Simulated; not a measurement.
Computed results, one entry a study.

Phonons of Hf3AgN antiperovskite. The structure is cubic, space group Pm-3m (No. 221). Conventional cell: a = 4.430 Å, b = 4.430 Å, c = 4.430 Å, α = 90.00°, β = 90.00°, γ = 90.00°. Nearest to Ag lie 12 Hf at 3.13 Å. Nearest to Hf lie 2 N at 2.21 Å. N has 6 Hf at 2.21 Å nearest. Farther neighbours and most contacts between anions are not listed. The calculation used DFT PBE, scalar-relativistic, plane waves, PAW, with cutoff 420 eV, 6×6×6 k-mesh, Methfessel-Paxton occupations, smearing width 0.2 eV, 2×2×2 q-mesh in one of its runs. The phonon run of the rows without a label of their own is PBE, q 2×2×2, k 6×6×6 and the softest mode on the q mesh is -26.3 cm⁻¹ at q = (0.5, 0.5, 0.5). The highest frequency, solved or plainly interpolated is 561 cm⁻¹. It took 5 runs, 13 min in all on 4 threads of Arm Neoverse V1, shared host (the runs of this entry). The lattice is dynamically unstable at this level: a mode at q = (0.5, 0.5, 0.5) is imaginary, 26.3i cm⁻¹, so no harmonic coupling constant or resistivity is defined for this structure. These meshes are coarse, and single modes of a metal can move by tens of cm⁻¹ with the k mesh. The mode is weak and these meshes are coarse, so a denser k mesh or another smearing could remove it. Spin–orbit coupling, left out here, matters for Hf. The structure was built from a prototype and need not be the compound's stable phase. The program's warnings: vibrations at or below zero. No spin–orbit coupling, which matters for Hf. The structure is a hand-built model. The structure was built by hand as an ordered model, and its stability against other phases was not tested.

[Hosts, paths, dates, database ids (printed as entryN), source tags and the programs' standing remarks are cut or masked in the printed files.]
